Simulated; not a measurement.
## Quasiparticle gap of As (honeycomb bilayer)

How far does one-shot GW move the PBE gap of As (honeycomb bilayer)?

Method: PBE, then G0W0 on it, plane waves, PAW.

## 1. The structure

The cell holds 4 atoms: 4 As. Cell: a = 3.610 Å, b = 3.610 Å, c = 39.400 Å, α = 90.0°, β = 90.0°, γ = 120.0°. Regions: layer 1 (As-hc), 2 atoms (2 As); layer 2 (As-hc), 2 atoms (2 As). Vacuum lies along c.

The start is a generated structure, not a measured one. At the settings of the band run the largest force is still 0.10 eV/Å. The Coulomb interaction is cut off across the vacuum.

## 2. Relaxation

The structure is relaxed first.

This step: DFT, PBE-D3(BJ), plane waves, PAW; PAW set soft_1.

input.yaml reads:

```yaml
crystal:
  lattice:
    - [3.61, 0.0, 0.0]
    - [-1.805, 3.1263517077, 0.0]
    - [0.0, 0.0, 39.4]
  atoms:
    - { symbol: As, position: [0.3333333333, 0.6666666667, 0.4581218274] }
    - { symbol: As, position: [0.6666666667, 0.3333333333, 0.4225888325] }
    - { symbol: As, position: [0.3333333333, 0.6666666667, 0.5774111675] }
    - { symbol: As, position: [0.0, 0.0, 0.5418781726] }
  periodic: [true, true, false]
kpoints:
  mp_grid: { grid: [6, 6, 1] }
hamiltonian:
  xc: pbe
  dispersion: d3bj
  pseudopotentials: { kind: paw, paw: { folder: soft_1 } }
scf:
  occupations: { method: fermi_dirac, width: 0.02 }
relax:
  f_tol: 0.01
  max_steps: 100
  cell: {}
```

The run is started by

```bash
$ dft run input.yaml --threads 4 --pin off --max-ram 17510MiB --backend cpu --events-out ev --progress --plain --runs-dir out
```

Numbers of over 12 decimals in the logs are rounded to 6 here.

The log of the run:

```text
Engine: dft, aarch64-unknown-linux-gnu
Pseudopotentials: kind: paw
Pseudopotential: As, paw, valence charge 15, recommended cutoff 420 eV (normal), soft_1/As.paw
Functional definition: PBE
  parameter kappa = 0.804
  parameter beta = 0.066725
  exchange = pbe_x(kappa = kappa, mu = beta*pi^2/3)
  correlation = pbe_c(beta = beta)
Crystal: 4 atoms, lattice volume = 444.674 Å³
Basis set: ecut = 420 eV, 8567 PW (Γ), exchange–correlation on 50×50×540 points (8 copies of the dense FFT grid, shifted against one another)
Bands: 36, of which v1, the nominal top of the filled ones, is band 30 counted from 1 (29 counted from 0)
Symmetry: 6 space group operations
Space group: P3m1 (ITA 156), of the structure as read, at distance tolerance 7.6e-5 Å
k-points: 7 of 36 (time reversal used)
Non-local potential: As, projectors of the file, l = 0: 2, l = 1: 2, l = 2: 3, l = 3: 1
PAW form: soft (Blöchl's): semilocal exchange-correlation on the pseudo side does not see the compensation charge
PAW one-centre angular grid: As, 590 points (default); XC on 64 Gauss nodes
Initial density: superposition of atomic densities (neutral atoms: chi_scale 0, normalization atom)
Initial wavefunctions: pseudopotential atomic-orbital guess
Functional: x = pbe(κ = 0.804, μ = 0.219515), c = pbe(β = 0.066725)
iter 1 solved again at ethr=9.15e-4 eV; its pass at ethr=3.10e-3 eV (dr2=5.49e-1 eV) is discarded
SCF iter   1: F=—  HF=-19425.654584 eV  |F-HF|=—  |Δ(HF+E_count)|=         —  Δρ=1.25e-2  dr2=5.51e-1  ethr=9.15e-4  ⟨swp⟩=1.9  Hψ=1656  notcnv=0
preconditioner: auto → Resta (q_TF=auto, 1.954 Å⁻¹)  ε∞=1.8  [insulator: Δε(μ)=1.094 eV  Ē_g=8.777 eV  σ=0.020 eV  W_gap=1.00  n_scr=24 (ndim 8)  ℏωp=7.9 eV  f_vac=0.743  D(μ)=0.00/eV (n_scr^D=0)  ε∞_Penn≈1.8  vacuum switching on, ρ_ref=5.6e-3 e/Å³]
SCF iter   2: F=—  HF=-19425.592885 eV  |F-HF|=—  |Δ(HF+E_count)|=   6.17e-2  Δρ=6.56e-3  dr2=1.51e-1  ethr=9.15e-4  ⟨swp⟩=3.0  Hψ=358  notcnv=0
SCF iter   3: F=—  HF=-19425.623394 eV  |F-HF|=—  |Δ(HF+E_count)|=   3.05e-2  Δρ=3.04e-3  dr2=4.06e-1  ethr=2.51e-4  ⟨swp⟩=4.0  Hψ=465  notcnv=0  recentre
SCF iter   4: F=—  HF=-19425.577465 eV  |F-HF|=—  |Δ(HF+E_count)|=   4.59e-2  Δρ=6.37e-4  dr2=3.29e-3  ethr=2.51e-4  ⟨swp⟩=3.3  Hψ=376  notcnv=0
SCF iter   5: F=—  HF=-19425.578072 eV  |F-HF|=—  |Δ(HF+E_count)|=   6.07e-4  Δρ=4.05e-4  dr2=4.27e-3  ethr=5.48e-6  ⟨swp⟩=3.1  Hψ=443  notcnv=0  defer=5
SCF iter   6: F=—  HF=-19425.577860 eV  |F-HF|=—  |Δ(HF+E_count)|=   2.12e-4  Δρ=1.87e-4  dr2=3.03e-4  ethr=5.48e-6  ⟨swp⟩=2.0  Hψ=330  notcnv=0  defer=10
SCF iter   7: F=—  HF=-19425.577923 eV  |F-HF|=—  |Δ(HF+E_count)|=   6.27e-5  Δρ=3.36e-5  dr2=5.09e-6  ethr=5.05e-7  ⟨swp⟩=2.9  Hψ=336  notcnv=0  defer=10
SCF iter   8: F=—  HF=-19425.577942 eV  |F-HF|=—  |Δ(HF+E_count)|=   1.97e-5  Δρ=1.04e-5  dr2=7.36e-7  ethr=8.48e-9  ⟨swp⟩=3.0  Hψ=503  notcnv=0  defer=10
SCF iter   9: F=-19425.577943 eV  HF=-19425.577943 eV  |F-HF|=2.49e-8  |Δ(HF+E_count)|=   6.26e-7  Δρ=2.59e-6  dr2=6.18e-8  ethr=1.67e-10  ⟨swp⟩=5.0  Hψ=1262  notcnv=0
SCF 1 converged in 9 iterations: F = -19425.577943 eV  dr2 = 6.18e-8
  greatest PAW one-centre occupation: 0.999 electrons in one spin orbital (limit 2), on the As atom at site 0 (counted from 0), in its partial waves of l = 2
relax step   1: F+E_penalty+E_count = -19425.57794303 eV  Δ(F+E_penalty+E_count) = +0.000e0 eV  max|allowed force component| = 2.348e-1 eV/Å  Δτ_max = 0.0000 Å  P = -1.105 N/m  Ω = 444.674 Å³  fix = [c, alpha, beta]  reactions: c +0.000 N/m  (9 SCF iters, dr2 threshold 1.00e-7 eV, accepted)
[... from here on, the SCF cycles and remarks between the steps are left out ...]
relax step   2: F+E_penalty+E_count = -19425.61917451 eV  Δ(F+E_penalty+E_count) = -4.123e-2 eV  max|allowed force component| = 9.112e-2 eV/Å  Δτ_max = 0.1955 Å  P = +0.222 N/m  Ω = 440.784 Å³  energy of the carried Pulay correction = +1.313e-4 eV  fix = [c, alpha, beta]  reactions: c +0.000 N/m  (8 SCF iters, dr2 threshold 4.00e-7 eV, accepted)
relax step   3: F+E_penalty+E_count = -19425.62226728 eV  Δ(F+E_penalty+E_count) = -3.093e-3 eV  max|allowed force component| = 1.540e-1 eV/Å  Δτ_max = 0.1908 Å  P = +0.790 N/m  Ω = 441.407 Å³  energy of the carried Pulay correction = +1.102e-4 eV  fix = [c, alpha, beta]  reactions: c +0.000 N/m  (8 SCF iters, dr2 threshold 4.00e-7 eV, accepted)
relax step   4: F+E_penalty+E_count = -19425.62196896 eV  Δ(F+E_penalty+E_count) = +2.983e-4 eV  max|allowed force component| = 1.540e-1 eV/Å  Δτ_max = 0.0371 Å  P = -0.279 N/m  Ω = 451.770 Å³  energy of the carried Pulay correction = -2.366e-4 eV  fix = [c, alpha, beta]  reactions: c -0.000 N/m  (7 SCF iters, dr2 threshold 4.00e-7 eV, accepted)
relax step   5: F+E_penalty+E_count = -19425.62914402 eV  Δ(F+E_penalty+E_count) = -7.175e-3 eV  max|allowed force component| = 2.043e-2 eV/Å  Δτ_max = 0.1213 Å  P = -0.138 N/m  Ω = 445.716 Å³  energy of the carried Pulay correction = -3.499e-5 eV  fix = [c, alpha, beta]  reactions: c -0.000 N/m  (8 SCF iters, dr2 threshold 4.00e-7 eV, accepted)
relax step   6: F+E_penalty+E_count = -19425.63003040 eV  Δ(F+E_penalty+E_count) = -8.864e-4 eV  max|allowed force component| = 2.162e-3 eV/Å  Δτ_max = 0.0263 Å  P = +0.143 N/m  Ω = 444.498 Å³  energy of the carried Pulay correction = +5.898e-6 eV  fix = [c, alpha, beta]  reactions: c +0.000 N/m  (8 SCF iters, dr2 threshold 2.61e-8 eV, accepted)
relax step   7: F+E_penalty+E_count = -19425.63016679 eV  Δ(F+E_penalty+E_count) = -1.364e-4 eV  max|allowed force component| = 1.818e-3 eV/Å  Δτ_max = 0.0074 Å  P = +0.012 N/m  Ω = 445.665 Å³  energy of the carried Pulay correction = -3.329e-5 eV  fix = [c, alpha, beta]  reactions: c +0.000 N/m  (7 SCF iters, dr2 threshold 1.99e-8 eV, accepted)
relax step   8: F+E_penalty+E_count = -19425.63019789 eV  Δ(F+E_penalty+E_count) = -3.110e-5 eV  max|allowed force component| = 1.824e-3 eV/Å  Δτ_max = 0.0000 Å  P = +0.013 N/m  Ω = 445.665 Å³  fix = [c, alpha, beta]  reactions: c +0.000 N/m  stress off target by 1.34e-2 N/m on what of the cell is left free  SCF on the basis re-selected at this cell (its energy is not comparable with the rows above)  (7 SCF iters)
basis re-selected at this cell: Δ(F+E_penalty+E_count) = -3.110e-5 eV, ΔP = +0.001 N/m vs the last step (what re-selecting the basis moved, of the pressure what is left beyond the Pulay correction that the steps carried, after the strain that the cell walked since its last selection, with what the two solves' SCF thresholds leave and, on support functions, any second-order correction that the steps lacked; it is no m [...]
SCF converged after 7 iterations
Free energy (F): -19425.630198 eV
Harris-Foulkes:  -19425.630198 eV  (|F-HF|=3.06e-10)
Internal energy: -19425.630198 eV  (E = F + TS)
E sigma→0 (E₀):  -19425.630198 eV
Entropy (-TS):   -0.000000 eV (-0.000 meV/atom)
Fermi energy:    -4.424860 eV
--- Per-component energies (eV) ---
  E_band       = -1830.621467
  E_kinetic    = 385.801534
  E_local      = -219354.144607  (includes V_loc(G=0)·N_el)
  E_nonlocal   = -1571.864594
  E_hartree    = 109725.540442
  E_xc         = -279.926652
  E_vxc        = -292.471904  (∫ρ·V_xc dr)
  E_paw        = -8053.483245  (= ΣΔE_a)
  E_vpaw       = -449.022972  (= ΣTr[D̂ρ^β])
  E_aug_tail   = -0.000027  (compensation charges beyond the density's cutoff)
  E_ewald      = 99723.608476
  E_disp       = -1.161525  (pairwise vdW)
  E_smearing   = -0.000000  (= −TS)
  E_closure    = 0.000000  (closes the sum)
  Σ components = -19425.630198   (vs F -19425.630198, Δ=0.00e0)
--- Forces (eV/Å), atoms counted from 1 ---
  atom   1  As    -0.00000000     0.00000000     0.00182444
  atom   2  As     0.00000000     0.00000000    -0.00014508
  atom   3  As     0.00000000     0.00000000    -0.00062029
  atom   4  As     0.00000000     0.00000000    -0.00105907
  max |Σ_I F_I| component: 5.70e-9 eV/Å
--- 2D stress c σ (N/m, compression-positive) ---
        0.013399      -0.000000       0.000000
       -0.000000       0.013399      -0.000000
        0.000000      -0.000000       0.000000
  P = ½ c Tr σ = 0.0134 N/m
--- Relaxed structure (7 steps of the walk, 7 accepted, 1 SCFs on fresh bases) ---
  F+E_penalty+E_count = -19425.63019789 eV   max|allowed force component| = 1.824e-3 eV/Å   (the final SCF, on the basis selected at the relaxed cell)
  cell:  # Å, volume = 445.6648 Å³
    - [3.614022, 0.0, 0]
    - [-1.807011, 3.129835, 0]
    - [0, 0, 39.4]
  atoms:
    - { symbol: As, position: [0.333333, 0.666667, 0.465879] }
    - { symbol: As, position: [0.666667, 0.333333, 0.430942] }
    - { symbol: As, position: [0.333333, 0.666667, 0.569123] }
    - { symbol: As, position: [-1.8503717076008884e-17, -2.3129646347434483e-17, 0.534057] }
```

Elapsed: 19 s, on 4 threads of Arm Neoverse V1, shared host; peak memory 0.69 GiB; 71 s of CPU time.

The steps of the relaxation:

| step | energy less that of the first step (eV) | largest force component (eV/Å) | volume (Å³) |
| --- | --- | --- | --- |
| 1 | 0.0000 | 0.2348 | 444.67 |
| 2 | -0.0412 | 0.0911 | 440.78 |
| 3 | -0.0443 | 0.1540 | 441.41 |
| 4 | -0.0440 | 0.1540 | 451.77 |
| 5 | -0.0512 | 0.0204 | 445.72 |
| 6 | -0.0521 | 0.0022 | 444.50 |
| 7 | -0.0522 | 0.0018 | 445.66 |
| 8* | -0.0523 | 0.0018 | 445.66 |

Relaxation steps marked * repeat the geometry before them on a plane-wave basis chosen anew for their cell, so energy and pressure can jump there.

Forces are held to the 6 operations that the run works with; a distortion that breaks them can't arise in this run.

| cell as run | before | after | change |
| --- | --- | --- | --- |
| a (Å) | 3.610 | 3.614 | +0.1 % |
| b (Å) | 3.610 | 3.614 | +0.1 % |

The atoms that moved most (Å, along periodic axes as changes of fractional coordinates times the final cell, across vacuum about the mean position):

| atom | dx | dy | dz | length |
| --- | --- | --- | --- | --- |
| As2 | 0.000 | 0.000 | 0.329 | 0.329 |
| As3 | 0.000 | 0.000 | -0.327 | 0.327 |
| As4 | 0.000 | 0.000 | -0.308 | 0.308 |
| As1 | 0.000 | 0.000 | 0.306 | 0.306 |

The relaxed structure:

```cif
data_structure
_symmetry_space_group_name_H-M 'P 1'
_symmetry_Int_Tables_number 1
_cell_length_a 3.6140
_cell_length_b 3.6140
_cell_length_c 39.4000
_cell_angle_alpha 90.000
_cell_angle_beta 90.000
_cell_angle_gamma 120.000
_cell_volume 445.66
loop_
_atom_site_label
_atom_site_type_symbol
_atom_site_fract_x
_atom_site_fract_y
_atom_site_fract_z
_atom_site_occupancy
As1 As 0.33333 0.66667 0.46588 1
As2 As 0.66667 0.33333 0.43094 1
As3 As 0.33333 0.66667 0.56912 1
As4 As 0.00000 0.00000 0.53406 1
```

## 3. Bands along the symmetry lines

Levels along a band path and on the mesh show where this functional puts the band edges.

This step: DFT, PBE, plane waves, PAW; PAW set soft_1.

The cell differs from the one that the last finished run ended in (c 39.400 → 34.100 Å).

input.yaml reads:

```yaml
crystal:
  lattice:
    - [3.6140216397, 0.0, 0.0]
    - [-1.8070108198, 3.1298345498, 0.0]
    - [0.0, 0.0, 34.1]
  atoms:
    - { symbol: As, position: [0.3333333333, 0.6666666667, 0.4605382357] }
    - { symbol: As, position: [0.6666666667, 0.3333333333, 0.4201710898] }
    - { symbol: As, position: [0.3333333333, 0.6666666667, 0.5798289102] }
    - { symbol: As, position: [0.0, 0.0, 0.5393127321] }
  periodic: [true, true, false]
kpoints:
  mp_grid: { grid: [6, 6, 1] }
  band_path:
    path:
      - [0, 0, 0]
      - [0.5, 0, 0]
      - [0.3333333333333, 0.3333333333333, 0]
      - [0, 0, 0]
    npoints: 10
hamiltonian:
  xc: pbe
  pseudopotentials: { kind: paw, paw: { folder: soft_1 } }
scf:
  occupations: { method: fermi_dirac, width: 0.02 }
  n_extra_bands: 5
output:
  eigenvalues: true
  forces: true
  stress: true
  write_density: true
  write_potential: true
  elf: true
  volumetric_format: npy
```

The log of the run:

```text
[...]
Crystal: 4 atoms, lattice volume = 385.715 Å³
Basis set: ecut = 420 eV, 7433 PW (Γ), exchange–correlation on 50×50×480 points (8 copies of the dense FFT grid, shifted against one another)
Bands: 35, of which v1, the nominal top of the filled ones, is band 30 counted from 1 (29 counted from 0)
Symmetry: 6 space group operations
[...]
k-points: 7 of 36 (time reversal used)
[...]
SCF iter   9: F=-19424.468676 eV  HF=-19424.468676 eV  |F-HF|=1.10e-8  |Δ(HF+E_count)|=   8.25e-7  Δρ=3.55e-6  dr2=5.87e-8  ethr=1.67e-10  ⟨swp⟩=19.7  Hψ=2706  notcnv=0
SCF 1 converged in 9 iterations: F = -19424.468676 eV  dr2 = 5.87e-8
[...]
NSCF: frozen V_eff on 31 k-points
SCF converged after 9 iterations
Free energy (F): -19424.468676 eV
[...]
Internal energy: -19424.468676 eV  (E = F + TS)
E sigma→0 (E₀):  -19424.468676 eV
Entropy (-TS):   -0.000000 eV (-0.000 meV/atom)
Fermi energy:    -4.424939 eV
[...]
--- Forces (eV/Å), atoms counted from 1 ---
  atom   1  As     0.00000000    -0.00000000    -0.07300697
  atom   2  As     0.00000000     0.00000000    -0.10065212
  atom   3  As     0.00000000     0.00000000     0.09645967
  atom   4  As     0.00000000    -0.00000000     0.07720803
  max |Σ_I F_I| component: 8.62e-6 eV/Å
--- 2D stress c σ (N/m, compression-positive) ---
        1.697315       0.000000       0.000000
        0.000000       1.697315       0.000000
        0.000000       0.000000       0.000000
  P = ½ c Tr σ = 1.6973 N/m
--- Band table (eV; the first three rows and the last of 7) ---
  k-point 0: bands = [... 26 lower, -5.5659, -5.3576, -5.3576, -4.7914, -3.5975, -2.4815, -2.1148, -2.1148, ... 1 higher]
  k-point 1: bands = [... 26 lower, -6.3017, -6.2580, -5.9787, -4.7344, -3.1811, -2.8472, -1.5880 (-1.5880°), -1.2457, ... 1 higher]
  k-point 2: bands = [... 26 lower, -7.1475, -6.8304, -6.4708, -5.9411, -4.1157, -3.0225, -1.6310, -1.4101, ... 1 higher]
  k-point 6: bands = [... 26 lower, -8.1281, -7.5698, -7.3507, -6.7663, -3.6005, -3.2235, -1.4324, -0.5180, ... 1 higher]
  ° read free of the cell's end (the report's vacuum.weakly_bound_levels)
```

Run time: 7.6 s. Hardware: 4 threads; peak memory 0.78 GiB.

Reading the cycles: dr2 is the Hartree energy of the density residual (eV), the measure of convergence; HF is the Harris–Foulkes estimate of the energy, which meets the free energy F at convergence.

Numbers from this step:

- filled bands: 30
- gap: 0.3905 eV
- valence top at: k = (0.067, 0.067, 0.000)
- conduction bottom at: k = (0.350, 0.000, 0.000)
- least direct gap: 1.194 eV
- cell height: 34.10 Å
- thickness between outer atoms: 5.444 Å
- ionisation potential (top face): 4.434 eV
- electron affinity (top face): 4.044 eV

Over mesh and path the gap is 0.390 eV, from k = (0.067, 0.067, 0.000) to k = (0.350, 0.000, 0.000). The least direct gap found is 1.194 eV, at k = Γ.

The electronic bands at the labelled points (eV, zero at the top of the highest nominally filled band):

| point | band 27 | band 28 | band 29 | band 30 | band 31 | band 32 | band 33 | band 34 |
| --- | --- | --- | --- | --- | --- | --- | --- | --- |
| Γ | -1.06 | -0.85 | -0.85 | -0.28 | 0.91 | 2.03 | 2.40 | 2.40 |
| halfway | -2.24 | -1.94 | -1.68 | -0.87 | 0.72 | 1.55 | 3.10 | 3.30 |
| M | -2.97 | -2.65 | -2.64 | -2.11 | 0.79 | 1.05 | 2.46 | 2.96 |
| halfway | -3.81 | -3.26 | -2.49 | -2.11 | 1.42 | 1.76 | 2.45 | 3.08 |
| K | -3.62 | -3.06 | -2.84 | -2.26 | 0.91 | 1.29 | 3.08 | 3.99 |
| halfway | -3.30 | -3.08 | -1.56 | -0.87 | 1.73 | 2.13 | 2.65 | 2.96 |
| Γ | -1.06 | -0.85 | -0.85 | -0.28 | 0.91 | 2.03 | 2.40 | 2.40 |

Electrostatic potential energy in the ca plane at fractional y = 0.667, with atoms of As within 0.2 Å of it. With pseudopotentials it is smooth inside the atoms' cores, unlike the true potential.

Values in eV, 5 rows by 16 columns, each cell a mean:
```
  0   0   0   0  -1  -9  -6  -2  -2  -9  -7  -3  -1   0   0   0
  0   0   0   0  -1  -6  -7  -7  -2  -6  -7  -7  -1   0   0   0
  0   0   0   0  -1  -3 -14 -14  -4  -3 -14 -13  -4   0   0   0
  0   0   0   0   0  -3 -13  -8  -5  -3 -13  -8  -6   0   0   0
  0   0   0   0  -1  -4 -11 -13  -3  -4 -11 -13  -2   0   0   0
```
Columns run along c (16.0 Å, from fractional 0.26 to 0.73 of the cell; values clipped at the 3rd and 97th percentile), rows up along a (3.6 Å). Atoms in or near the plane, at fractional coordinates: As at (0.46, 0.33), As at (0.58, 0.33).

Valence density in the ca plane at fractional y = 0.667, with atoms of As within 0.2 Å of it. It is the smooth field of the valence electrons, not physical close to the nuclei.

Values in e/Å³, 5 rows by 16 columns, each cell a mean:
```
 0  0  0  0  0  0  0  0  0  0  0  0  0  0  0  0
 0  0  0  0  0  0  0  0  0  0  0  0  0  0  0  0
 0  0  0  0  0  0  2  5  0  0  2  5  0  0  0  0
 0  0  0  0  0  0  4 12  0  0  4 12  0  0  0  0
 0  0  0  0  0  0  0  1  0  0  0  1  0  0  0  0
```
Columns run along c (16.0 Å, from fractional 0.26 to 0.73 of the cell), rows up along a (3.6 Å). Atoms in or near the plane, at fractional coordinates: As at (0.46, 0.33), As at (0.58, 0.33).

(Continued in part 2 of 2.)

[Paths, hosts, dates, memory and timing lines, banners, echoed tables and standing remarks are left out of the program output.]

[Logs are printed without paths, hosts, clocks, repeated set-up lines and the standing remarks that a program may print on its own settings, such as how far it seeks lower states.]

[Runs of the session that timed out or met a known fault of the program may be left out.]

[Cells called generated may have been cut or substituted from an entry of the Crystallography Open Database or the Materials Project.]

[Hosts, paths, dates, database ids (printed as entryN), source tags and the programs' standing remarks are cut or masked in the printed files.]
